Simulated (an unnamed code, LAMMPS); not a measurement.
# Glassy CaAl2Si2O8 (130 atoms): from LDA to hybrid functionals, part 4 of 4

Wanted: a ladder of functionals for glassy CaAl2Si2O8 (130 atoms) at one geometry.

unnamed code; Kohn-Sham DFT, PBE, PAW (set soft_2), plane waves.

The cell: 20 Al, 10 Ca, 80 O and 20 Si. The quench rate of 10 K/ps far exceeds what a furnace or splat quench reaches. The starting topology of bonds comes from the classical model. Sampling is at Γ alone, for a cell whose shortest periodic width is 12 Å.

So far. Step 8 (Functional PBEsol): Forces differ from the reference by 45 meV/Å r.m.s., 3.8 % of their size; the pressure by -3.0 GPa and the gap by -0.082 eV. Step 9 (Functional B3LYP): Forces differ from the reference by 153 meV/Å r.m.s., 13 % of their size; the pressure by -2.8 GPa and the gap by +1.9 eV.

## 12. Distances and neighbours

Bonds and neighbours are counted at the geometry of the runs.

Density 2.71 g/cm³, 13.12 Å³ an atom.

g(r), total and by pair (bins of 0.2 Å):

| r (Å) | total | O-O | O-Al | O-Si | O-Ca | Al-Al | Al-Si |
| --- | --- | --- | --- | --- | --- | --- | --- |
| 1.50 | 0.96 | 0.00 | 0.17 | 4.89 | 0.00 | 0.00 | 0.00 |
| 1.70 | 3.05 | 0.00 | 8.02 | 8.11 | 0.00 | 0.00 | 0.00 |
| 1.90 | 0.44 | 0.00 | 2.31 | 0.00 | 0.00 | 0.00 | 0.00 |
| 2.10 | 0.09 | 0.00 | 0.47 | 0.00 | 0.00 | 0.00 | 0.00 |
| 2.30 | 0.28 | 0.04 | 0.16 | 0.00 | 2.49 | 0.00 | 0.00 |
| 2.50 | 0.93 | 1.67 | 0.20 | 0.00 | 2.83 | 0.00 | 0.00 |
| 2.70 | 1.45 | 3.39 | 0.12 | 0.00 | 1.07 | 1.81 | 0.00 |
| 2.90 | 0.76 | 1.58 | 0.00 | 0.00 | 0.49 | 2.00 | 0.60 |
| 3.10 | 1.07 | 1.17 | 0.52 | 0.22 | 0.79 | 3.18 | 3.48 |
| 3.30 | 1.01 | 0.76 | 0.57 | 0.90 | 0.77 | 4.67 | 2.69 |
| 3.50 | 0.95 | 0.73 | 1.27 | 1.13 | 0.70 | 0.00 | 0.14 |
| 3.70 | 0.88 | 0.46 | 1.52 | 1.02 | 0.88 | 0.24 | 0.37 |
| 3.90 | 1.10 | 0.76 | 1.48 | 1.45 | 1.29 | 0.88 | 0.77 |
| 4.10 | 1.21 | 0.69 | 1.67 | 2.17 | 0.91 | 0.60 | 1.10 |
| 4.30 | 1.19 | 0.91 | 1.40 | 1.70 | 1.10 | 0.90 | 0.82 |
| 4.50 | 0.97 | 0.80 | 1.18 | 1.12 | 1.10 | 0.84 | 1.25 |
| 4.70 | 0.93 | 0.96 | 1.04 | 0.63 | 1.46 | 0.91 | 0.84 |
| 4.90 | 1.10 | 1.42 | 0.74 | 0.72 | 1.42 | 0.84 | 1.21 |
| 5.10 | 0.98 | 1.49 | 0.52 | 0.62 | 0.88 | 0.92 | 0.85 |
| 5.30 | 0.91 | 1.26 | 0.59 | 0.68 | 0.64 | 1.20 | 0.86 |
| 5.50 | 1.01 | 1.07 | 0.88 | 1.00 | 0.81 | 1.23 | 1.00 |
| 5.70 | 0.94 | 1.03 | 0.99 | 0.81 | 0.84 | 0.53 | 1.35 |
| 5.90 | 1.02 | 0.85 | 1.05 | 1.24 | 0.95 | 0.97 | 1.46 |

Bonds by pair of elements; cutoffs follow the first minimum of g(r), held within bounds set by covalent radii, and pairs that aren't listed don't count as bonded:

| pair A-B | cutoff (Å) | bonds | mean length (Å) | spread (Å) | shortest (Å) | B about A | A about B |
| --- | --- | --- | --- | --- | --- | --- | --- |
| O-Al | 2.33 | 83 | 1.79 | 0.12 | 1.60 | 1.04 | 4.15 |
| O-Si | 2.12 | 80 | 1.62 | 0.051 | 1.50 | 1 | 4 |
| O-Ca | 2.88 | 47 | 2.49 | 0.144 | 2.23 | 0.588 | 4.7 |

How many atoms have how many bonded neighbours:

| element | mean | 2 | 3 | 4 | 5 |
| --- | --- | --- | --- | --- | --- |
| Al | 4.15 | 0 | 0 | 17 | 3 |
| Ca | 4.7 | 0 | 0 | 3 | 7 |
| O | 2.62 | 34 | 42 | 4 | 0 |
| Si | 4 | 0 | 0 | 20 | 0 |

Oxygen atoms by the number of network formers (Si, P, Ge, B, Al, As, Ga) bound to them:

| network formers bound to O | O atoms | per cent |
| --- | --- | --- |
| 0 | 0 | 0 |
| 1 | 8 | 10 |
| 2 | 62 | 77.5 |
| 3 | 9 | 11.2 |
| 4 | 1 | 1.2 |

Network units: each former by its oxygen neighbours and how many of them bridge to another former:

| former | O neighbours | bridging O | atoms |
| --- | --- | --- | --- |
| Si | 4 | 2 | 1 |
| Si | 4 | 3 | 5 |
| Si | 4 | 4 | 14 |
| Al | 4 | 3 | 1 |
| Al | 4 | 4 | 16 |
| Al | 5 | 5 | 3 |

Rings of the network by King's shortest-path rule, up to 12 atoms, one path for each pair of neighbours; H, halogens, alkali and alkaline-earth atoms are left out, and the last column divides by all other atoms, bonded or not:

| ring size (atoms) | rings | per network atom |
| --- | --- | --- |
| 4 | 3 | 0.025 |
| 6 | 5 | 0.042 |
| 8 | 22 | 0.183 |
| 10 | 23 | 0.192 |
| 12 | 22 | 0.183 |

For some of the pairs, g(r) has its first main peak near 2.7 Å (O-O), 1.8 Å (O-Al), 1.6 Å (O-Si), 2.4 Å (O-Ca), 3.3 Å (Al-Al) and 3.2 Å (Al-Si). By these cutoffs 85 % of Al atoms have 4, 70 % of Ca atoms have 5, 52 % of O atoms have 3 and all Si atoms have 4 bonded neighbours. 78 % of the oxygens bridge two formers (Si and Al) and 10 % are non-bridging; 11 % join three; 1 % join four. The commonest Si unit has 4 oxygens, 4 of them shared with other formers (14 of 20 atoms). Rings of 10 atoms are the most common (31 % of those counted); sizes run from 4 to 12, where the search stops.

A closer look about O103, which has 4 bonded neighbours where the commonest count for O is 3: 10 atoms, nearest first, numbered in the order of the input, with positions taken from that point.

| atom | x | y | z | distance (Å) | bonds | Löwdin charge (e) | Fx | Fy | Fz (eV/Å) |
| --- | --- | --- | --- | --- | --- | --- | --- | --- | --- |
| O103 | 0.00 | 0.00 | 0.00 | 0.00 | 4 | -0.89 | 2.02 | -0.55 | 0.55 |
| Al18 | -1.19 | 0.67 | -1.06 | 1.73 | 4 | 1.29 | -0.15 | -0.60 | -1.47 |
| Al13 | 0.28 | 0.02 | 1.77 | 1.79 | 4 | 1.32 | -1.54 | -0.69 | -0.99 |
| Al1 | 0.07 | -2.12 | 0.08 | 2.13 | 5 | 1.34 | -1.52 | 0.12 | 0.38 |
| O45 | -0.20 | -1.72 | 1.84 | 2.53 | 3 | -0.87 | 0.16 | 0.03 | 0.05 |
| O100 | -0.90 | -1.91 | -1.39 | 2.53 | 3 | -0.90 | -0.79 | -0.84 | 0.37 |
| Ca26 | 2.50 | 0.74 | -0.88 | 2.75 | 4 | 1.82 | -0.45 | 0.02 | 0.33 |
| O40 | -1.22 | 2.37 | -0.91 | 2.82 | 2 | -0.88 | -1.01 | -0.36 | 0.35 |
| O72 | 1.85 | 0.29 | 2.11 | 2.82 | 2 | -0.91 | 2.41 | 0.32 | 0.11 |
| O104 | -2.82 | 0.30 | -0.64 | 2.91 | 3 | -0.96 | -0.97 | -0.16 | 0.25 |

The column of bonds counts only the pairs O-Al within 2.33 Å, O-Si within 2.12 Å, O-Ca within 2.88 Å; other neighbours, such as metal atoms beside each other in a compound, aren't counted, and periodic images can show an atom twice.

## 13. Outcome

```json
{"free energy per atom": "-670.7162 eV/atom", "pressure": "4.016 GPa", "r.m.s. force component": "1.201 eV/Å", "gap (highest filled to lowest empty level)": "3.312 eV", "wall time of the 7 DFT runs": "2.9 min"}
```

**Reading.** In order of size, the gap is 3.13 eV (LDA), 3.23 eV (PBEsol), 3.31 eV (PBE), 3.85 eV (r2SCAN), 4.92 eV (HSE06), 5.25 eV (B3LYP) and 5.68 eV (PBE0). Among the changes of functional, dispersion, potentials or spin set against this reference, functional PBE0 moves the forces most, by 160 meV/Å r.m.s. (13 %). The gap changes by +1.61 eV with HSE06.

The highest filled and lowest empty levels differ by 3.31 eV (at Γ alone); a semilocal functional tends to put such gaps too low. In a disordered cell it changes from sample to sample, and tail or defect levels can set it. With the cutoffs above, 85 % of Al atoms have 4, 70 % of Ca atoms have 5, 52 % of O atoms have 3 and all Si atoms have 4 bonded neighbours. 78 % of the oxygens bridge two formers (Si and Al) and 10 % are non-bridging; 11 % join three; 1 % join four.

What to keep in mind: The force components of 1.2 eV/Å r.m.s. come partly from thermal motion and partly from the difference between the classical potential and DFT. The pressure of 4.0 GPa is that of one thermal frame, in which the classical model's bond lengths enter as well as the volume, without the kinetic term.

Against the measurements quoted at the start:

| quantity | measured | this cell | difference | method of the measurement |
| --- | --- | --- | --- | --- |
| nearest Si–O distance | 1.6 Å | 1.62 Å | +1.1 % | high-energy XRD, PDF Gaussian fit |
| number of O about Si | 3.85 | 4 | +3.9 % | high-energy XRD, PDF Gaussian fit |
| nearest Al–O distance | 1.75 Å | 1.76 Å | +0.6 % | high-energy XRD, PDF Gaussian fit |
| number of O about Al | 4 | 4.15 | +3.8 % | high-energy XRD, PDF Gaussian fit |
| nearest Ca–O distance | 2.36 Å | 2.43 Å | +3.0 % | high-energy XRD, Gaussian fit to PDF |
| number of O about Ca | 5.2 | 4.7 | -9.6 % | high-energy XRD, Gaussian fit to PDF |

The cell differs from the measured distances by up to 3.0 % and neighbour counts by up to 9.6 %. Distances of this cell are positions of the first main peak of g(r), or bond means where the peak is narrow; means over all bonds within a cutoff lie farther out for broad shells. The network comes from the model that made the cell; DFT did not move the atoms, so distances and counts test that model. Our coordination numbers hang on a cutoff, and experiments count neighbours in their own ways.

Wall times in the study that this comes from, which may hold more runs than are used here (CaAl2Si2O8, 130 atoms), on shared hosts:

| program | run | level | k-mesh | cutoff | hardware | wall time |
| --- | --- | --- | --- | --- | --- | --- |
| unnamed code | SCF and DOS | PBE | 1×1×1 | 420 eV | 1 × NVIDIA H100 80GB HBM3 with 5 threads of AMD EPYC 7R13 (Zen 3) | 4 s |
| unnamed code | SCF and DOS | HSE06 | 1×1×1 | 420 eV | 1 × NVIDIA H100 80GB HBM3 with 5 threads of AMD EPYC 7R13 (Zen 3) | 53 s |
| unnamed code | SCF and DOS | r2SCAN | 1×1×1 | 500 eV | 1 × NVIDIA H100 80GB HBM3 with 5 threads of AMD EPYC 7R13 (Zen 3) | 3.6 s |
| unnamed code | SCF and DOS | LDA | 1×1×1 | 420 eV | 1 × NVIDIA H100 80GB HBM3 with 5 threads of AMD EPYC 7R13 (Zen 3) | 2.2 s |
| unnamed code | SCF and DOS | PBE0 | 1×1×1 | 420 eV | 1 × NVIDIA H100 80GB HBM3 with 5 threads of AMD EPYC 7R13 (Zen 3) | 53 s |
| unnamed code | SCF and DOS | PBEsol | 1×1×1 | 420 eV | 1 × NVIDIA H100 80GB HBM3 with 5 threads of AMD EPYC 7R13 (Zen 3) | 3.8 s |
| unnamed code | SCF and DOS | B3LYP | 1×1×1 | 420 eV | 1 × NVIDIA H100 80GB HBM3 with 5 threads of AMD EPYC 7R13 (Zen 3) | 54 s |

[Logs are printed without paths, hosts, clocks, repeated set-up lines and the standing remarks that a program may print on its own settings, such as how far it seeks lower states.]

[Hosts, paths, dates, database ids (printed as entryN), source tags and the programs' standing remarks are cut or masked in the printed files.]
